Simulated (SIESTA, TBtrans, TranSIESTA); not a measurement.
# Sb chain with one bond drawn out by 2.0 Å: electron transport, part 3 of 5

Wanted: T(E) and the current-voltage curve of Sb chain with one bond drawn out by 2.0 Å. The current runs along the third cell vector; the first and last atoms are layers of the leads.

SIESTA 5.4.2, TranSIESTA 5.4.2 and TBtrans 5.4.2; PBEsol, numerical atomic orbitals (SZP), PseudoDojo norm-conserving files converted to PSML; Green functions with half-infinite leads (the session's first sound run).

So far, transmission at the Fermi level: step 4 (transmission at zero bias) 0.103. Also open channels of the lead: step 4 3.00.

## 5. Self-consistent junction under bias, bias 0.1 V

This step: PBEsol, numerical atomic orbitals (SZP), PseudoDojo norm-conserving files converted to PSML; open system by non-equilibrium Green functions (TranSIESTA 5.4.2).

The lower lead's level is set to +0.05 eV and the upper one's to -0.05 eV. The run starts from the density of the voltage before, since a large jump in bias often fails to converge.

DEV.fdf

```
SystemLabel DEV
NumberOfAtoms 10
NumberOfSpecies 1
%block ChemicalSpeciesLabel
  1 51 Sb
%endblock ChemicalSpeciesLabel
LatticeConstant 1.0 Ang
%block LatticeVectors
  9.000000 0.000000 0.000000
  0.000000 9.000000 0.000000
  0.000000 0.000000 29.500000
%endblock LatticeVectors
AtomicCoordinatesFormat Ang
%block AtomicCoordinatesAndAtomicSpecies
  4.500000 4.500000 1.375000 1
  4.500000 4.500000 4.125000 1
  4.500000 4.500000 6.875000 1
  4.500000 4.500000 9.625000 1
  4.500000 4.500000 12.375000 1
  4.500000 4.500000 17.125000 1
  4.500000 4.500000 19.875000 1
  4.500000 4.500000 22.625000 1
  4.500000 4.500000 25.375000 1
  4.500000 4.500000 28.125000 1
%endblock AtomicCoordinatesAndAtomicSpecies
XC.Functional GGA
XC.Authors PBEsol
PAO.BasisSize SZP
PAO.EnergyShift 0.01 Ry
PAO.SplitNorm 0.15
Mesh.Cutoff 250 Ry
ElectronicTemperature 300 K
Spin non-polarized
MaxSCFIterations 120
SCF.MustConverge true
SCF.DM.Tolerance 0.002
SCF.H.Tolerance 0.03 eV
TS.SCF.DM.Tolerance 0.0001
TS.SCF.H.Tolerance 3.675e-04 Ry
SCF.Mixer.Method Pulay
SCF.Mixer.Weight 0.1
SCF.Mixer.History 4
WriteMullikenPop 1
%block kgrid.MonkhorstPack
  1 0 0 0.0
  0 1 0 0.0
  0 0 6 0.0
%endblock kgrid.MonkhorstPack
%block TS.Elecs
  Left
  Right
%endblock TS.Elecs
%block TS.Elec.Left
  HS ELEC.TSHS
  DM-init bulk
  chemical-potential Left
  semi-inf-direction -A3
  electrode-position 1
  bulk true
  Eta 0.0001 eV
  Out-of-core true
  tbt.Out-of-core false
%endblock TS.Elec.Left
%block TS.Elec.Right
  HS ELEC.TSHS
  DM-init bulk
  chemical-potential Right
  semi-inf-direction +A3
  electrode-position end -1
  bulk true
  Eta 0.0001 eV
  Out-of-core true
  tbt.Out-of-core false
%endblock TS.Elec.Right
%block TS.ChemPots
  Left
  Right
%endblock TS.ChemPots
%block TS.ChemPot.Left
  mu V/2
  contour.eq
    begin
      C-Left
      T-Left
    end
%endblock TS.ChemPot.Left
%block TS.Contour.C-Left
  part circle
  from -50.0 eV + V/2 to -10 kT + V/2
  points 25
  method g-legendre
%endblock TS.Contour.C-Left
%block TS.Contour.T-Left
  part tail
  from prev to inf
  points 10
  method g-fermi
%endblock TS.Contour.T-Left
%block TS.ChemPot.Right
  mu -V/2
  contour.eq
    begin
      C-Right
      T-Right
    end
%endblock TS.ChemPot.Right
%block TS.Contour.C-Right
  part circle
  from -50.0 eV - V/2 to -10 kT - V/2
  points 25
  method g-legendre
%endblock TS.Contour.C-Right
%block TS.Contour.T-Right
  part tail
  from prev to inf
  points 10
  method g-fermi
%endblock TS.Contour.T-Right
TS.Elecs.Neglect.Principal true
TS.Contours.Eq.Pole 2.5 eV
%block TS.Contours.nEq
  neq
%endblock TS.Contours.nEq
%block TS.Contour.nEq.neq
  part line
  from -|V|/2 - 5 kT to |V|/2 + 5 kT
  delta 0.02 eV
  method mid-rule
%endblock TS.Contour.nEq.neq
SaveElectrostaticPotential true
DM.UseSaveDM true
SolutionMethod transiesta
TS.Voltage 0.1 eV
TS.SCF.dQ.Converge false
TS.Contours.nEq.Eta 0.005 eV
```

Command:

```bash
$ OMP_NUM_THREADS=1 mpirun -n 2 siesta DEV.fdf > main.scf0.1.out
```

Log:

```text
[set-up: chosen lines alone; mixer, timer, moment and ruler lines and repeats of a warning are left out throughout]
                           *  WELCOME TO SIESTA  *
reinit: Reading from file DEV.fdf
reinit: System Label: DEV
Semicore shell(s) with 10 electrons included in the valence for Sb
# WARNING: This information might be incomplete!
siesta: System type = chain
initatomlists: Number of atoms, orbitals, and projectors:     10   140   180
redata: Spin configuration                          = none
redata: Mesh Cutoff                                 =   250.0000 Ry
redata: Max. number of SCF Iter                     =      120
Total number of electrons:   150.000000
siesta: k-grid: Number of k-points = 4
ts: Voltage                                         =    0.1000 Volts
ts: Electronic temperature                          =  300.000000 K
ts: Solution method                                 =    BTD
ts:           >> Electrodes <<
ts: >> Left
ts:   Semi-infinite direction for electrode         = negative wrt. E3
ts:   Chemical shift                                =    0.050000 eV
ts:   Electronic temperature                        =  300.000000 K
ts:   Bulk H, S in electrode region                 =    T
ts: >> Right
ts:   Semi-infinite direction for electrode         = positive wrt. E3
ts:   Chemical shift                                =   -0.050000 eV
ts:   Electronic temperature                        =  300.000000 K
ts:   Bulk H, S in electrode region                 =    T
ts:            >> Residual contour <<
ts:    Number of poles                              =   16
ts:    Number of poles                              =   16
ts:          >> Equilibrium contour <<
ts:         >> non-Equilibrium contour <<
 Left principal cell is perfect!
 Right principal cell is perfect!
Attempting to read DM, EDM from TSDE file... Succeeded...
                     *  WELCOME TO TRANSIESTA  *
InitMesh: MESH = 90 x 90 x 288 = 2332800
InitMesh: Mesh cutoff (required, used) =   250.000   263.416 Ry
[...]
transiesta: Charge distribution, target =    150.00000
Total charge                  [Q]  :    149.93845
Device                        [D]  :     59.12748
Left                          [E1] :    44.13194
Left                 / device [C1] :     0.83951
Right                         [E2] :    44.13194
Right                / device [C2] :     0.83951
Other                         [O]  :      0.86806
Excess charge                [dQ]  : -6.15461E-02
ts-q:         D        E1        C1        E2        C2         dQ
ts-q:    59.136    44.132     0.849    44.132     0.831 -0.521E-01
[...]
iscf     Eharris(eV)        E_KS(eV)     FreeEng(eV)     dDmax    Ef(eV) dHmax(eV)
ts-scf:    1   -30221.408357   -30221.451719   -30221.451719  0.031821 -4.567763  0.765462
ts-q:    59.111    44.132     0.836    44.132     0.842 -0.800E-01
ts-scf:    2   -30221.195942   -30221.359299   -30221.359299  0.040939 -4.567763  0.376314
ts-q:    59.141    44.132     0.841    44.132     0.839 -0.469E-01
ts-scf:    3   -30221.681548   -30221.521519   -30221.521519  0.014203 -4.567763  0.134103
ts-q:    59.126    44.132     0.840    44.132     0.839 -0.629E-01
ts-scf:    4   -30221.366033   -30221.445604   -30221.445604  0.003473 -4.567763  0.013769
ts-q:    59.127    44.132     0.840    44.132     0.839 -0.617E-01
ts-scf:    5   -30221.458377   -30221.451880   -30221.451880  0.000231 -4.567763  0.003719
ts-q:    59.128    44.132     0.840    44.132     0.839 -0.613E-01
ts-scf:    6   -30221.455898   -30221.453854   -30221.453854  0.000081 -4.567763  0.002545
SCF Convergence by DM+H criterion
max |DM_out - DM_in|         :     0.0000809684
max |H_out - H_in|      (eV) :     0.0025449829
     Q(TS) - Q(dev)          :    -0.0613392079
SCF cycle converged after 6 iterations
[...]
siesta: E_KS(eV) =           -24672.6676
[...]
Max    1.597092    constrained
[...]
Max    1.597092    constrained
[...]
transiesta: Charge distribution, target =    150.00000
Total charge                  [Q]  :    149.93866
Device                        [D]  :     59.12773
Left                          [E1] :    44.13194
Left                 / device [C1] :     0.84017
Right                         [E2] :    44.13194
Right                / device [C2] :     0.83881
Other                         [O]  :      0.86806
Excess charge                [dQ]  : -6.13392E-02
[...]
siesta: Final energy (eV):
siesta:  Band Struct. =   -3760.851414
siesta:       Kinetic =   14459.199951
siesta:       Hartree =   15964.138136
siesta:         Edftu =       0.000000
siesta:       Eso     =       0.000000
siesta:    Ext. field =       0.000000
siesta:         Exch. =   -5732.665969
siesta:         Corr. =    -374.682382
siesta:     Bulk bias =       0.000000
siesta:   Exch.-corr. =   -6107.348351
siesta:  Ion-electron =  -46407.628572
siesta:       Ion-ion =   -2581.028738
siesta:       Ekinion =       0.000000
siesta: D3 dispersion =       0.000000
siesta:         Total =  -24672.667575
ts:         E-dN  =       0.049936
ts:     Band Stru =   -1503.889643
ts:       Kinetic =    5789.608939
ts:      Ion-elec =  -43286.823840
ts:         Total =  -30221.453854
siesta:         Fermi =      -4.567763
siesta: Atomic forces (eV/Ang):
siesta:      1    0.000000    0.000000   -0.023980
siesta:      2    0.000000    0.000000    0.093614
siesta:      3   -0.000000    0.000000   -0.298662
siesta:      4   -0.000000   -0.000000    1.590585
siesta:      5    0.000000    0.000000   -1.041929
siesta:      6   -0.000000    0.000000    1.038184
siesta:      7    0.000000   -0.000000   -1.597092
siesta:      8    0.000000   -0.000000    0.373134
siesta:      9    0.000000   -0.000000   -0.093701
siesta:     10   -0.000000   -0.000000   -0.053857
siesta: ----------------------------------------
siesta:    Tot   -0.000000    0.000000   -0.013704
[...]
WARNING: BASIS_ENTHALPY and BASIS_HARRIS_ENTHALPY files are deprecated. They will be removed in future releases.
[...]
Mulliken Atomic Populations:
Atom #   charge [q] valence [e]  Species
     1    -0.000000   15.000000  Sb
     2    -0.000485   15.000485  Sb
     3     0.014426   14.985574  Sb
     4    -0.014815   15.014815  Sb
     5     0.024526   14.975474  Sb
     6     0.034597   14.965403  Sb
     7    -0.011531   15.011531  Sb
     8     0.015105   14.984895  Sb
     9    -0.000483   15.000483  Sb
    10    -0.000000   15.000000  Sb
--------------------
 Total     0.061339
[...]
dhscf: Vacuum level (max, mean) =    0.102537   -0.097879 eV
[...]
Job completed
Job completed
```

Run time: 11 s. Hardware: 2 MPI ranks of Arm Neoverse V1, shared host; peak memory 0.6 GiB.

Numbers from this step:

```yaml
excess_charge_of_the_open_region: -0.0613 e
```

Electrostatic, mean over the points within 1.5 Å of the atoms' projections. The potential energy less that at 0 V, bias 0.1 V by z:

| z (Å) | potential energy less that at 0 V, bias 0.1 V (eV) |
| --- | --- |
| 0 | 0.0500 |
| 1 | 0.0494 |
| 2 | 0.0489 |
| 3 | 0.0484 |
| 4 | 0.0480 |
| 5 | 0.0479 |
| 6 | 0.0484 |
| 7 | 0.0498 |
| 8 | 0.0496 |
| 9 | 0.0489 |
| 10 | 0.0468 |
| 11 | 0.0482 |
| 12 | 0.0574 |
| 13 | 0.0573 |
| 14 | 0.0302 |
| 15 | -0.00646 |
| 16 | -0.0407 |
| 17 | -0.0530 |
| 18 | -0.0469 |
| 19 | -0.0427 |
| 20 | -0.0474 |
| 21 | -0.0491 |
| 22 | -0.0501 |
| 23 | -0.0490 |
| 24 | -0.0480 |
| 25 | -0.0480 |
| 26 | -0.0483 |
| 27 | -0.0489 |
| 28 | -0.0495 |
| 29 | -0.0500 |

The open region is not held to a fixed charge; it ends 0.061 electron under neutrality, which can shift levels.

## 6. Transmission and current under bias, bias 0.1 V

This step: PBEsol, numerical atomic orbitals (SZP), PseudoDojo norm-conserving files converted to PSML; open system by non-equilibrium Green functions (TBtrans 5.4.2).

The transmission is formed anew from the Hamiltonian under bias, and the current is its integral weighted by the difference of the leads' Fermi functions.

TBT.fdf

```
TS.Voltage 0.1 eV
%block TBT.k
  1 0 0 0.0
  0 1 0 0.0
  0 0 1 0.0
%endblock TBT.k
%block TBT.Contour.line
  from -2.0125 eV to 2.0125 eV
  delta 0.025 eV
  method mid-rule
%endblock TBT.Contour.line
TBT.T.Bulk true
TBT.DOS.Gf true
TBT.T.Eig 3
TBT.Elecs.Eta 0.0001 eV
TBT.DOS.A true
TBT.Current.Orb true
%include DEV.fdf
```

Command:

```bash
$ OMP_NUM_THREADS=1 mpirun -n 2 tbtrans TBT.fdf > main.tbt0.1.out
```

Log:

```text
[set-up: chosen lines alone; mixer, timer, moment and ruler lines and repeats of a warning are left out throughout]
                           *  WELCOME TO TBtrans  *
reinit: Reading from file TBT.fdf
reinit: System Label: DEV
tbt: Number of transport k-points = 1
tbt: Electronic temperature (reference)             =  300.0000 K
tbt: Voltage                                        =    0.1000 Volts
tbt:           >> Electrodes <<
tbt: >> Left
tbt:   Chemical shift                               =    0.050000 eV
tbt:   Electronic temperature                       =  300.000000 K
tbt:   Electrode self-energy imaginary Eta          =  0.1000E-03 eV
tbt: >> Right
tbt:   Chemical shift                               =   -0.050000 eV
tbt:   Electronic temperature                       =  300.000000 K
tbt:   Electrode self-energy imaginary Eta          =  0.1000E-03 eV
ts:              >> TBtrans contour <<
 Left principal cell is perfect!
 Right principal cell is perfect!
Region (4): [A]-device
  [ 4 -- 7 ]
  [ 1 -- 3 ]
  [ 4 -- 5 ]
  [ 8 -- 10 ]
  [ 6 -- 7 ]
Region (4): [TRI] device region
tbt: [memory] sum of electrode and sparse: 403.758 kB
tbt: Estimated file size of DEV.TBT.nc: 1.296 MB
[...]
Currents (ensure entire Fermi function window):
Left -> Right, V [V] / I [A]: 0.100000     V / 0.398785E-06 A
Left -> Right, V [V] / P [W]: 0.100000     V / -.193766E-07 W
```

Elapsed: 1.5 s, on 2 MPI ranks; peak memory 0.18 GiB.

Numbers from this step:

```
current : 7.98e-7 A, both spins
```

One spin; bias 0.1 V. Table of transmission by energy, zero at the mean Fermi level:

energy (eV), transmission and a bar from the least value:
```
   -2.000      0.031 
   -1.900      0.033 
   -1.800      0.035 #
   -1.700      0.037 #
   -1.600      0.039 ##
   -1.500      0.041 ###
   -1.400      0.044 ###
   -1.300      0.047 ####
   -1.200      0.050 #####
   -1.100      0.053 ######
   -1.000      0.056 ######
   -0.900      0.060 #######
   -0.800      0.064 ########
   -0.700      0.068 ##########
   -0.600      0.073 ###########
   -0.500      0.078 ############
   -0.400      0.083 #############
   -0.300      0.088 ###############
   -0.200      0.093 ################
   -0.100      0.098 #################
    0.000      0.103 ##################
    0.100      0.108 ####################
    0.200      0.112 #####################
    0.300      0.116 ######################
    0.400      0.120 #######################
    0.500      0.124 ########################
    0.600      0.127 #########################
    0.700      0.130 #########################
    0.800      0.133 ##########################
    0.900      0.136 ###########################
    1.000      0.138 ############################
    1.100      0.141 ############################
    1.200      0.143 #############################
    1.300      0.144 #############################
    1.400      0.146 ##############################
    1.500      0.147 ##############################
    1.600      0.147 ##############################
    1.625      0.147 ##############################
    1.700      0.147 ##############################
    1.800      0.146 ##############################
    1.900      0.143 #############################
    2.000      0.141 ############################
```

The current is 0.798 μA for both spins, so I/V is 0.103 G0. TBtrans prints one spin, half of that. By hand: Landauer's sum over the window from -0.05 to 0.05 eV: T at five even points is 0.101, 0.102, 0.103, 0.104, 0.105, Simpson's rule gives a mean of 0.103, and I ≈ 77.48 µS × 0.103 × 0.1 V = 0.798 μA, with sharp Fermi edges.

## 7. The open system under bias, bias 0.2 V

This step: PBEsol, numerical atomic orbitals (SZP), PseudoDojo norm-conserving files converted to PSML; open system by non-equilibrium Green functions (TranSIESTA 5.4.2).

The bias moves on to 0.2 V from the last converged density.

DEV.fdf: that of step 5 with these lines changed.

```diff
@@ -132,3 +132,3 @@
 SolutionMethod transiesta
-TS.Voltage 0.1 eV
+TS.Voltage 0.2 eV
 TS.SCF.dQ.Converge false
```

Command:

```bash
$ OMP_NUM_THREADS=1 mpirun -n 2 siesta DEV.fdf > main.scf0.2.out
```

Log:

```text
[...]
initatomlists: Number of atoms, orbitals, and projectors:     10   140   180
siesta: k-grid: Number of k-points = 4
ts: Voltage                                         =    0.2000 Volts
Attempting to read DM, EDM from TSDE file... Succeeded...
InitMesh: MESH = 90 x 90 x 288 = 2332800
[...]
iscf     Eharris(eV)        E_KS(eV)     FreeEng(eV)     dDmax    Ef(eV) dHmax(eV)
[...]
ts-scf:    3   -30221.621778   -30221.504660   -30221.504660  0.012712 -4.567763  0.101790
ts-q:    59.127    44.132     0.841    44.132     0.838 -0.626E-01
[...]
ts-q:    59.128    44.132     0.841    44.132     0.838 -0.614E-01
ts-scf:    6   -30221.453294   -30221.452353   -30221.452353  0.000037 -4.567763  0.001691
[...]
SCF Convergence by DM+H criterion
max |DM_out - DM_in|         :     0.0000372632
max |H_out - H_in|      (eV) :     0.0016912304
     Q(TS) - Q(dev)          :    -0.0613838918
SCF cycle converged after 6 iterations
Total charge                  [Q]  :    149.93862
Excess charge                [dQ]  : -6.13839E-02
siesta:         Total =  -24672.666073
siesta:         Fermi =      -4.567763
dhscf: Vacuum level (max, mean) =    0.152537   -0.098008 eV
Job completed
```

It took 11 s on 2 MPI ranks; peak memory 0.63 GiB.

Electrostatic, mean over the points within 1.5 Å of the atoms' projections. Potential energy less that at 0 V, bias 0.2 V against z:

```csv
z (Å),"potential energy less that at 0 V, bias 0.2 V (eV)"
0,0.1000
1,0.0988
2,0.0977
3,0.0966
4,0.0959
5,0.0955
6,0.0964
7,0.0993
8,0.0987
9,0.0967
10,0.0926
11,0.0954
12,0.112
13,0.109
14,0.0554
15,-0.0157
16,-0.0827
17,-0.110
18,-0.0996
19,-0.0891
20,-0.0955
21,-0.0978
22,-0.100
23,-0.0980
24,-0.0961
25,-0.0960
26,-0.0967
27,-0.0977
28,-0.0989
29,-0.100
```

The open region is not held to a fixed charge; it ends 0.061 electron under neutrality, which can shift levels.

## 8. Transmission and current under bias, bias 0.2 V

This step: PBEsol, numerical atomic orbitals (SZP), PseudoDojo norm-conserving files converted to PSML; open system by non-equilibrium Green functions (TBtrans 5.4.2).

TBT.fdf: that of step 6 with these lines changed.

```diff
@@ -1,2 +1,2 @@
-TS.Voltage 0.1 eV
+TS.Voltage 0.2 eV
 %block TBT.k
```

Command:

```bash
$ OMP_NUM_THREADS=1 mpirun -n 2 tbtrans TBT.fdf > main.tbt0.2.out
```

Log:

```text
[set-up: chosen lines alone; mixer, timer, moment and ruler lines and repeats of a warning are left out throughout]
                           *  WELCOME TO TBtrans  *
reinit: Reading from file TBT.fdf
reinit: System Label: DEV
tbt: Number of transport k-points = 1
tbt: Electronic temperature (reference)             =  300.0000 K
tbt: Voltage                                        =    0.2000 Volts
tbt:           >> Electrodes <<
tbt: >> Left
tbt:   Chemical shift                               =    0.100000 eV
tbt:   Electronic temperature                       =  300.000000 K
[...]
tbt:   Chemical shift                               =   -0.100000 eV
tbt:   Electronic temperature                       =  300.000000 K
tbt:   Electrode self-energy imaginary Eta          =  0.1000E-03 eV
ts:              >> TBtrans contour <<
 Left principal cell is perfect!
 Right principal cell is perfect!
Region (4): [A]-device
  [ 4 -- 7 ]
  [ 1 -- 3 ]
  [ 4 -- 5 ]
  [ 8 -- 10 ]
  [ 6 -- 7 ]
Region (4): [TRI] device region
tbt: [memory] sum of electrode and sparse: 403.758 kB
tbt: Estimated file size of DEV.TBT.nc: 1.296 MB
[...]
Currents (ensure entire Fermi function window):
Left -> Right, V [V] / I [A]: 0.200000     V / 0.796044E-06 A
Left -> Right, V [V] / P [W]: 0.200000     V / -.775497E-07 W
```

It took 1.5 s on 2 MPI ranks; peak memory 0.19 GiB.

One spin; bias 0.2 V. Transmission against energy, zero at the mean Fermi level:

energy (eV), transmission and a bar from the least value:
```
   -2.000      0.031 
   -1.800      0.035 #
   -1.600      0.039 ##
   -1.400      0.044 ###
   -1.200      0.050 #####
   -1.000      0.056 ######
   -0.800      0.064 ########
   -0.600      0.073 ###########
   -0.400      0.083 #############
   -0.200      0.093 ################
    0.000      0.103 ###################
    0.200      0.112 #####################
    0.400      0.120 #######################
    0.600      0.127 #########################
    0.800      0.133 ##########################
    1.000      0.138 ############################
    1.200      0.143 #############################
    1.400      0.146 ##############################
    1.600      0.147 ##############################
    1.800      0.145 #############################
    2.000      0.141 ############################
```

The current is 1.59 μA for both spins, so I/V is 0.103 G0. TBtrans prints one spin, half of that.

(Part 3 of 5 ends here.)

[Logs are printed without paths, hosts, clocks, repeated set-up lines and the standing remarks that a program may print on its own settings, such as how far it seeks lower states.]

[Hosts, paths, dates, database ids (printed as entryN), source tags and the programs' standing remarks are cut or masked in the printed files.]

[The hand estimate by Mott's formula is printed only where it lies within 25 % of the full integral.]
